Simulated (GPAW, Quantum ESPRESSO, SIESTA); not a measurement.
# zincblende CdTe: electronic free energy of the static lattice less the lowest against volume, fitted and tested on a withheld row

System: zincblende CdTe, 1 Cd and 1 Te in the cell, space group F-43m.

Method: Kohn-Sham DFT, PBE, GBRV 1.5 ultrasoft pseudopotentials, plane waves (Quantum ESPRESSO 7.5). Settings shared by all rows: setting pp gbrv-pbe-1.5, setting xc PBE, setting ecut 45, setting ecutrho 270, setting stress on, setting alpha 0.7, setting mix plain, setting width 0.01, setting sym 1, setting ε 1.00e-8, setting k (6, 6, 6), 6×6×6 k-mesh.

Each row is one run; the cell is scaled evenly and the fractional positions agree within 0.0002.

Computed values, one withheld (times on 2 MPI ranks of Arm Neoverse N1, shared host):

| volume (Å³/atom) | electronic free energy of the static lattice less the lowest (meV/atom) | time |
| --- | --- | --- |
| 33.515 | 30.33 | 14 s |
| 34.244 | 16.36 | 14 s |
| 34.972 | 6.96 | 14 s |
| 35.701 | 1.67 | 14 s |
| 36.429 | 0.00 | 14 s |
| 37.158 | 1.55 | 15 s |
| 37.886 | 5.95 | 15 s |
| 38.615 | 12.93 | 12 s |
| 39.344 | ? | 15 s |

**Question.** Fit the rows given and predict the electronic free energy of the static lattice less the lowest at volume = 39.344 Å³/atom.

**Law.** Energy against volume follows the Birch–Murnaghan form, which is a polynomial in the Eulerian strain: third order, a cubic in t = (V/36.429)^(−2/3) − 1. In symbols, E = c0 + c1 t + c2 t² + c3 t³, with electronic free energy of the static lattice less the lowest in meV/atom.

**Fit.** Least squares on 8 rows gives c0 = -0.0047323, c1 = 0.057357, c2 = 9058.98 and c3 = 3971.12.

| volume (Å³/atom) | t | computed | fit | computed − fit |
| --- | --- | --- | --- | --- |
| 33.515 | 0.057155 | 30.33 | 30.333 | -0.003 |
| 34.244 | 0.042098 | 16.36 | 16.349 | 0.011 |
| 34.972 | 0.027585 | 6.96 | 6.974 | -0.014 |
| 35.701 | 0.013549 | 1.67 | 1.669 | 0.001 |
| 36.429 | 0 | 0.00 | -0.005 | 0.005 |
| 37.158 | -0.013122 | 1.55 | 1.545 | 0.005 |
| 37.886 | -0.025806 | 5.95 | 5.958 | -0.008 |
| 38.615 | -0.038105 | 12.93 | 12.927 | 0.003 |

The slope vanishes at t = -3.17e-6, so the minimum lies at V = 36.429 × (1 + t)^(−3/2) = 36.43 Å³/atom. There B = V d²E/dV² = (4/9)(1 + t)² (d²E/dt²) / V = 35.4 GPa.

**Prediction.** At volume = 39.344 Å³/atom, t = -0.050024, so the law predicts 22.165 meV/atom. The computed value is 22.18 meV/atom, 0.015 above the prediction. The row lies beyond the fitted rows, so this is an extrapolation. The miss is 2 times the rms residual of the fit, 0.007.

[Hosts, paths, dates, database ids (printed as entryN), source tags and the programs' standing remarks are cut or masked in the printed files.]
